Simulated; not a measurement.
## LaYN2 (built on the sites of a database entry of LaN): relaxing the cell for a phonon run

Task: relax LaYN2 (built on the sites of a database entry of LaN) tightly.

Calculated with an electronic-structure code; DFT PBEsol, scalar-relativistic, plane waves, PAW.

The structure was built from a prototype and need not be the compound's stable phase.

## 1. The structure

The structure is tetragonal, space group P4mm (No. 99). The conventional cell has a = 4.323 Å, b = 4.323 Å, c = 3.642 Å, α = 90.00°, β = 90.00°, γ = 90.00°. Nearest to La lie 4 N at 2.36 Å. Nearest to Y lie 4 N at 2.36 Å. Nearest to N lie 2 La at 2.36 Å and 2 Y at 2.36 Å. Farther neighbours and most contacts between anions are not listed.

Coordinates:

```
La Y N
1.0
     4.32342    0.00000    0.00000
     0.00000    4.32342    0.00000
     0.00000    0.00000    3.64232
La Y N
1 1 2
Direct
  0.50000 0.00000 0.26149
  0.00000 0.50000 0.73851
  0.50000 0.50000 0.00000
  0.00000 0.00000 0.00000
```

## 2. A coarse first look

First a cheap look: the gap decides the mesh and the occupations, the pressure tells how far the cell has to move.

input.yaml reads:

```yaml
crystal:
  lattice:
    - [4.32342, 0.0, 0.0]
    - [0.0, 4.32342, 0.0]
    - [0.0, 0.0, 3.64232]
  atoms:
    - { symbol: La, position: [0.5, 0.0, 0.26149] }
    - { symbol: "Y", position: [0.0, 0.5, 0.73851] }
    - { symbol: "N", position: [0.5, 0.5, 0.0] }
    - { symbol: "N", position: [0.0, 0.0, 0.0] }
kpoints:
  mp_grid: { grid: [4, 4, 6] }
hamiltonian:
  xc: pbesol
scf:
  occupations: { method: gaussian, width: 0.1 }
output:
  forces: true
  stress: true
  eigenvalues: true
```

Started as:

```console
> dft run input.yaml --threads 8 --pin off --max-ram 14336MiB --backend cpu --events-out ev --progress --plain --runs-dir out
```

Numbers of over 12 decimals in the logs are rounded to 6 here.

Output:

```text
Engine: dft, aarch64-unknown-linux-gnu
Pseudopotentials: kind: paw
Pseudopotential: La, paw, valence charge 11, recommended cutoff 420 eV (normal), La.paw
Pseudopotential: Y, paw, valence charge 11, recommended cutoff 420 eV (normal), Y.paw
Pseudopotential: N, paw, valence charge 5, recommended cutoff 420 eV (normal), N.paw
Functional definition: PBEsol
  exchange = pbesol_x
[...]
--- Band table (eV; the first three rows and the last of 24) ---
  k-point 0: bands = [... 12 lower, 9.9271, 10.4039, 11.4144, 11.4144, 12.8321, 13.2293, 14.8612, 15.2747]
  k-point 1: bands = [... 12 lower, 9.7147, 9.8011, 11.1220, 11.1220, 13.3225, 13.4296, 15.0995, 15.3598]
  k-point 2: bands = [... 12 lower, 9.3331, 9.3331, 10.5969, 10.5969, 13.9479, 14.6548, 15.8608, 15.8918]
  k-point 23: bands = [... 12 lower, 10.0013, 10.1966, 10.2365, 10.5715, 13.4945, 14.5087, 14.5087, 15.1072]
[key lines of the parts left out:]
SCF converged after 6 iterations
Free energy (F): -10718.344240 eV
Fermi energy:    12.212562 eV
P = ⅓ Tr σ = -3.0601 GPa (-30.601 kbar)
```

The job ended after 0.84 s (8 threads of Arm Neoverse V1, shared host; peak memory 0.45 GiB).

A gap read on the k-mesh alone can miss the band edges.

Numbers from this step:

```yaml
pressure: -3.060 GPa
gap_on_the_k_mesh: 1.250 eV
volume_per_atom: 17.02 Å³
direct_gap_on_mesh: 1.418 eV
```

The coarse mesh shows a gap of 1.25 eV and a pressure of -3.1 GPa.

## 3. Coarse relaxation

The start is far from rest, so a relaxation with loose tolerances brings it close first.

Edit input.yaml of step 2 so:

```diff
@@ -11,3 +11,3 @@
 kpoints:
-  mp_grid: { grid: [4, 4, 6] }
+  mp_grid: { grid: [6, 6, 6] }
 hamiltonian:
@@ -20 +20,6 @@
   eigenvalues: true
+relax:
+  adjacent_minimum: "off"
+  f_tol: 0.05
+  max_steps: 80
+  cell: { stress_tol: 0.5 }
```

Output:

```text
[...]
Crystal: 4 atoms, lattice volume = 68.082 Å³
Basis set: ecut = 420 eV, 1325 PW (Γ), exchange–correlation on 60×60×50 points (8 copies of the dense FFT grid, shifted against one another)
Bands: 20, of which v1, the nominal top of the filled ones, is band 16 counted from 1 (15 counted from 0)
Symmetry: 8 space group operations
[...]
k-points: 40 of 216 (time reversal used)
[...]
F+E_penalty+E_count = -10718.50280723 eV   max|allowed force component| = 1.394e-2 eV/Å   (the final SCF, on the basis selected at the relaxed cell)
  cell:  # Å, volume = 66.2258 Å³
    - [4.315153, 0, 0]
    - [0, 4.315153, 0.0]
    - [0, 0.0, 3.556598]
  atoms:
    - { symbol: La, position: [0.5, 0, 0.279222] }
    - { symbol: Y, position: [0, 0.5, 0.763772] }
    - { symbol: N, position: [0.5, 0.5, -0.021497] }
    - { symbol: N, position: [0, 0, -0.021497] }
[key lines of the parts left out:]
SCF converged after 4 iterations
Free energy (F): -10718.502807 eV
Fermi energy:    12.500382 eV
P = ⅓ Tr σ = -0.0568 GPa (-0.568 kbar)
```

The job ended after 7.3 s (8 threads; peak memory 0.53 GiB).

Relaxation path:

| step | energy less that of the first step (eV) | largest force component (eV/Å) | pressure (GPa) | volume (Å³) |
| --- | --- | --- | --- | --- |
| 1 | 0.0000 | 1.2464 | -2.99 | 68.08 |
| 2 | -0.1111 | 0.8191 | 3.00 | 65.11 |
| 3 | -0.1126 | 0.9307 | -2.40 | 66.17 |
| 4 | -0.1634 | 0.0557 | 1.42 | 65.15 |
| 5 | -0.1655 | 0.0141 | 0.01 | 66.23 |
| 6* | -0.1628 | 0.0139 | -0.06 | 66.23 |

Relaxation steps marked * repeat the geometry before them on a plane-wave basis chosen anew for their cell, so energy and pressure can jump there.

The run keeps the 8 symmetry operations that it works with, so distortions that break them were not tested.

| conventional cell, symmetrised | before | after | change |
| --- | --- | --- | --- |
| a (Å) | 4.323 | 4.315 | -0.2 % |
| b (Å) | 4.323 | 4.315 | -0.2 % |
| c (Å) | 3.642 | 3.557 | -2.4 % |
| volume (Å³/atom) | 17.02 | 16.56 | -2.7 % |

The atoms that moved most (Å, as changes of fractional coordinates times the final cell):

```
atom     dx     dy      dz  length
  Y2  0.000  0.000   0.090   0.090
  N3  0.000  0.000  -0.076   0.076
  N4  0.000  0.000  -0.076   0.076
 La1  0.000  0.000   0.063   0.063
```

The relaxed structure:

```
La Y N
1.0
     4.31515    0.00000    0.00000
     0.00000    4.31515    0.00000
     0.00000    0.00000    3.55660
La Y N
1 1 2
Direct
  0.50000 0.00000 0.27922
  0.00000 0.50000 0.76377
  0.50000 0.50000 0.97850
  0.00000 0.00000 0.97850
```

This step gave:

```
pressure           : -0.05678 GPa
gap on the k-mesh  : 1.028 eV
volume per atom    : 16.56 Å³
direct gap on mesh : 1.398 eV
```

In this step the volume went from 17.02 to 16.56 Å³/atom.

## 4. Relaxation

The cell and atoms are relaxed, since residual forces and stress would shift the frequencies.

input.yaml reads:

```yaml
crystal:
  lattice:
    - [4.3151531577, 0.0, 0.0]
    - [0.0, 4.3151531577, 0.0]
    - [0.0, 0.0, 3.5565981482]
  atoms:
    - { symbol: La, position: [0.5, 0.0, 0.2792221188] }
    - { symbol: "Y", position: [0.0, 0.5, 0.7637720335] }
    - { symbol: "N", position: [0.5, 0.5, -0.0214970761] }
    - { symbol: "N", position: [0.0, 0.0, -0.0214970761] }
kpoints:
  mp_grid: { grid: [6, 6, 6] }
hamiltonian:
  xc: pbesol
scf:
  occupations: { method: gaussian, width: 0.02 }
output:
  forces: true
  stress: true
  eigenvalues: true
relax:
  adjacent_minimum: "off"
  f_tol: 0.005
  max_steps: 80
  cell: { stress_tol: 0.05 }
```

Output:

```text
[...]
Crystal: 4 atoms, lattice volume = 66.226 Å³
Basis set: ecut = 420 eV, 1283 PW (Γ), exchange–correlation on 60×60×48 points (8 copies of the dense FFT grid, shifted against one another)
Bands: 20, of which v1, the nominal top of the filled ones, is band 16 counted from 1 (15 counted from 0)
[... 1 set-up line as in the run before ...]
[...]
k-points: 40 of 216 (time reversal used)
[...]
SCF iter   1: F=—  HF=-10718.523284 eV  |F-HF|=—  |Δ(HF+E_count)|=         —  Δρ=1.21e-2  dr2=1.07e-1  ethr=1.77e-3  ⟨swp⟩=5.5  Hψ=3668  notcnv=0
[...]
SCF iter   7: F=-10718.502807 eV  HF=-10718.502807 eV  |F-HF|=5.88e-10  |Δ(HF+E_count)|=   4.97e-8  Δρ=1.80e-6  dr2=1.43e-9  ethr=3.13e-10  ⟨swp⟩=5.2  Hψ=3496  notcnv=0
SCF 1 converged in 7 iterations: F = -10718.502807 eV  dr2 = 1.43e-9
[...]
relax step   1: F+E_penalty+E_count = -10718.50280723 eV  Δ(F+E_penalty+E_count) = +0.000e0 eV  max|allowed force component| = 1.394e-2 eV/Å  Δτ_max = 0.0000 Å  P = -0.057 GPa  Ω = 66.226 Å³  (7 SCF iters, dr2 threshold 1.00e-7 eV, accepted)
Crystal: 4 atoms, lattice volume = 65.980 Å³
[...]
SCF iter   6: F=-10718.503234 eV  HF=-10718.503234 eV  |F-HF|=1.95e-10  |Δ(HF+E_count)|=   1.18e-9  Δρ=8.85e-7  dr2=4.77e-10  ethr=2.61e-11  ⟨swp⟩=2.0  Hψ=3005  notcnv=0
SCF 2 converged in 6 iterations: F = -10718.503234 eV  dr2 = 4.77e-10
relax step   2: F+E_penalty+E_count = -10718.50323359 eV  Δ(F+E_penalty+E_count) = -4.264e-4 eV  max|allowed force component| = 1.074e-2 eV/Å  Δτ_max = 0.0060 Å  P = +0.082 GPa  Ω = 65.980 Å³  energy of the carried Pulay correction = +4.314e-4 eV  (6 SCF iters, dr2 threshold 1.56e-8 eV, rejected (line search))
Crystal: 4 atoms, lattice volume = 66.129 Å³
[...]
SCF iter   7: F=-10718.503027 eV  HF=-10718.503027 eV  |F-HF|=1.82e-12  |Δ(HF+E_count)|=  7.28e-12  Δρ=7.06e-8  dr2=3.03e-12  ethr=1.00e-12  ⟨swp⟩=5.1  Hψ=3039  notcnv=0
SCF 3 converged in 7 iterations: F = -10718.503027 eV  dr2 = 3.03e-12
relax step   3: F+E_penalty+E_count = -10718.50302657 eV  Δ(F+E_penalty+E_count) = -2.193e-4 eV  max|allowed force component| = 8.067e-4 eV/Å  Δτ_max = 0.0027 Å  P = -0.018 GPa  Ω = 66.129 Å³  energy of the carried Pulay correction = +1.691e-4 eV  (7 SCF iters, accepted)
[...]
SCF iter   1: F=—  HF=-10718.502836 eV  |F-HF|=—  |Δ(HF+E_count)|=         —  Δρ=7.67e-6  dr2=6.56e-9  ethr=1.41e-7  ⟨swp⟩=3.0  Hψ=5995  notcnv=0
eigensolver tolerance schedule: the retry pair's looser diagonalisation over-reported the residual by 6859.29 of it (diagonalisation noise at 0.45 of the residual, at the tolerance the schedule requests for it); recorded, not acted on — ethr = c·dr2/N_el stays at c = 1.0e-1
[...]
SCF iter   2: F=—  HF=-10718.502871 eV  |F-HF|=—  |Δ(HF+E_count)|=   3.54e-5  Δρ=3.82e-6  dr2=2.31e-9  ethr=2.05e-11  ⟨swp⟩=3.1  Hψ=1747  notcnv=0
[...]
SCF iter   4: F=-10718.502871 eV  HF=-10718.502871 eV  |F-HF|=1.27e-11  |Δ(HF+E_count)|=   1.17e-9  Δρ=1.88e-7  dr2=5.03e-12  ethr=1.00e-12  ⟨swp⟩=4.0  Hψ=3369  notcnv=0
SCF 4 converged in 4 iterations: F = -10718.502871 eV  dr2 = 5.03e-12
relax step   4: F+E_penalty+E_count = -10718.50287148 eV  Δ(F+E_penalty+E_count) = +1.551e-4 eV  max|allowed force component| = 8.230e-4 eV/Å  Δτ_max = 0.0000 Å  P = -0.022 GPa  Ω = 66.129 Å³  stress off target by 2.59e-2 GPa  SCF on the basis re-selected at this cell (its energy is not comparable with the rows above)  (4 SCF iters)
[...]
SCF converged after 4 iterations
Free energy (F): -10718.502871 eV
[...]
Internal energy: -10718.502871 eV  (E = F + TS)
E sigma→0 (E₀):  -10718.502871 eV
Fermi energy:    12.525311 eV
[...]
--- Forces (eV/Å), atoms counted from 1 ---
  atom   1  La     0.00000000    -0.00000000     0.00055200
  atom   2  Y     -0.00000000     0.00000000    -0.00082310
  atom   3  N      0.00000000     0.00000000     0.00013537
  atom   4  N     -0.00000000    -0.00000000     0.00013537
  max |Σ_I F_I| component: 3.57e-7 eV/Å
--- Stress (GPa, compression-positive) ---
       -0.019578       0.000000      -0.000000
        0.000000      -0.019578       0.000000
       -0.000000       0.000000      -0.025890
  P = ⅓ Tr σ = -0.0217 GPa (-0.217 kbar)
--- Band table (eV; the first three rows and the last of 40) ---
  k-point 0: bands = [... 12 lower, 10.4415, 10.9089, 11.7979, 11.7979, 13.2083, 13.5543, 15.2378, 15.3702]
  k-point 1: bands = [... 12 lower, 10.1792, 10.2614, 11.4955, 11.4955, 13.6864, 13.7651, 15.4771, 15.7578]
  k-point 2: bands = [... 12 lower, 9.6847, 9.6847, 10.9869, 10.9869, 14.3040, 14.9952, 16.0993, 16.1503]
  k-point 39: bands = [... 12 lower, 10.3393, 10.4349, 10.4755, 10.9378, 13.6610, 15.1716, 15.1716, 15.8357]
--- Relaxed structure (3 steps of the walk, 2 accepted, 1 SCFs on fresh bases) ---
[...]
cell:  # Å, volume = 66.1293 Å³
    - [4.314548, 0.0, 0]
    - [0.0, 4.314548, 0.0]
    - [0, 0.0, 3.552412]
  atoms:
    - { symbol: La, position: [0.5, 0.0, 0.279618] }
    - { symbol: Y, position: [0, 0.5, 0.763001] }
    - { symbol: N, position: [0.5, 0.5, -0.021309] }
    - { symbol: N, position: [0, 0.0, -0.021309] }
```

Wall time 4.6 s (8 threads); peak memory 0.53 GiB; 30 s of CPU time.

Relaxation path:

```csv
step,energy less that of the first step (eV),largest force component (eV/Å),pressure (GPa),volume (Å³)
1,0.0000,0.0139,-0.06,66.23
2,-0.0004,0.0107,0.08,65.98
3,-0.0002,0.0008,-0.02,66.13
4*,-0.0001,0.0008,-0.02,66.13
```

Relaxation steps marked * repeat the geometry before them on a plane-wave basis chosen anew for their cell, so energy and pressure can jump there. Relaxation step 2 was tried and not accepted.

Forces are held to the 8 operations that the run works with; a distortion that breaks them can't arise in this run.

```csv
"conventional cell, symmetrised",before,after,change
a (Å),4.315,4.315,-0.0 %
b (Å),4.315,4.315,-0.0 %
c (Å),3.557,3.552,-0.1 %
volume (Å³/atom),16.56,16.53,-0.1 %
```

The relaxed structure:

```cif
data_structure
_symmetry_space_group_name_H-M 'P 1'
_symmetry_Int_Tables_number 1
_cell_length_a 4.3145
_cell_length_b 4.3145
_cell_length_c 3.5524
_cell_angle_alpha 90.000
_cell_angle_beta 90.000
_cell_angle_gamma 90.000
_cell_volume 66.13
loop_
_atom_site_label
_atom_site_type_symbol
_atom_site_fract_x
_atom_site_fract_y
_atom_site_fract_z
_atom_site_occupancy
La1 La 0.50000 0.00000 0.27962 1
Y2 Y 0.00000 0.50000 0.76300 1
N3 N 0.50000 0.50000 0.97869 1
N4 N 0.00000 0.00000 0.97869 1
```

Numbers from this step:

```yaml
pressure: -0.02168 GPa
gap_on_the_k_mesh: 1.037 eV
volume_per_atom: 16.53 Å³
direct_gap_on_mesh: 1.410 eV
```

In this step the volume went from 16.56 to 16.53 Å³/atom.

## 5. Relaxing to small forces for the phonons

Phonons need a cell at rest on their own settings, so the relaxation is repeated with tight tolerances on forces and stress on the k mesh and occupations of the first response run.

input.yaml reads:

```yaml
crystal:
  lattice:
    - [4.3145484254, 0.0, 0.0]
    - [0.0, 4.3145484254, 0.0]
    - [0.0, 0.0, 3.55241203]
  atoms:
    - { symbol: La, position: [0.5, 0.0, 0.2796178452] }
    - { symbol: "Y", position: [0.0, 0.5, 0.7630007448] }
    - { symbol: "N", position: [0.5, 0.5, -0.021309295] }
    - { symbol: "N", position: [0.0, 0.0, -0.021309295] }
kpoints:
  mp_grid: { grid: [6, 6, 6] }
hamiltonian:
  xc: pbesol
scf:
  occupations: { method: fixed }
output:
  forces: true
  stress: true
  eigenvalues: true
relax:
  adjacent_minimum: "off"
  f_tol: 0.001
  max_steps: 60
  cell: { stress_tol: 0.01 }
```

Output:

```text
[...]
Crystal: 4 atoms, lattice volume = 66.129 Å³
Basis set: ecut = 420 eV, 1283 PW (Γ), exchange–correlation on 60×60×48 points (8 copies of the dense FFT grid, shifted against one another)
Bands: 20, of which v1, the nominal top of the filled ones, is band 16 counted from 1 (15 counted from 0)
[... 1 set-up line as in the run before ...]
[...]
k-points: 40 of 216 (time reversal used)
[...]
--- Relaxed structure (3 steps of the walk, 2 accepted, 1 SCFs on fresh bases) ---
[...]
cell:  # Å, volume = 66.0999 Å³
    - [4.314314, 0, -3.008012386742165e-19]
    - [0, 4.314314, 0]
    - [-2.476666926750559e-19, 0, 3.551220]
  atoms:
    - { symbol: La, position: [0.5, 0, 0.279747] }
    - { symbol: Y, position: [0, 0.5, 0.762866] }
    - { symbol: N, position: [0.5, 0.5, -0.021306] }
    - { symbol: N, position: [0, 0, -0.021306] }
[key lines of the parts left out:]
SCF converged after 5 iterations
Free energy (F): -10718.502866 eV
Fermi energy:    12.013547 eV
P = ⅓ Tr σ = -0.0002 GPa (-0.002 kbar)
```

It took 4.5 s on 8 threads; peak memory 0.53 GiB.

Little changed from the start: no atom moved by 0.005 Å and no cell edge by 0.1 %.

This step gave:

| Item | Value |
| --- | --- |
| pressure | -2.39e-4 GPa |
| gap on the k-mesh | 1.038 eV |
| volume per atom | 16.52 Å³ |
| direct gap on mesh | 1.413 eV |

The largest force component left is 0.79 meV/Å and the pressure is 0.000 GPa, within the tolerances set. The cell now holds 16.52 Å³/atom.

## 6. Summary of results

```json
{
  "space group after relaxation (within 0.01 Å)": "P4mm",
  "lattice constant a": "4.314 Å",
  "lattice constant b": "4.314 Å",
  "lattice constant c": "3.551 Å",
  "volume per atom": "16.5 Å³",
  "gap on the k-mesh": "1.04 eV"
}
```

In words: The largest force component left is 0.79 meV/Å and the pressure is 0.000 GPa, within the tolerances set. The cell now holds 16.52 Å³/atom. The relaxation keeps the symmetry of its start, so it says nothing on stability against lower symmetry. Spin-orbit coupling is left out, which can matter for the heavy elements here. The starting cell was built on a prototype and not taken from a measurement, so the phase need not exist.

[Logs are printed without paths, hosts, clocks, repeated set-up lines and the standing remarks that a program may print on its own settings, such as how far it seeks lower states.]

[Hosts, paths, dates, database ids (printed as entryN), source tags and the programs' standing remarks are cut or masked in the printed files.]
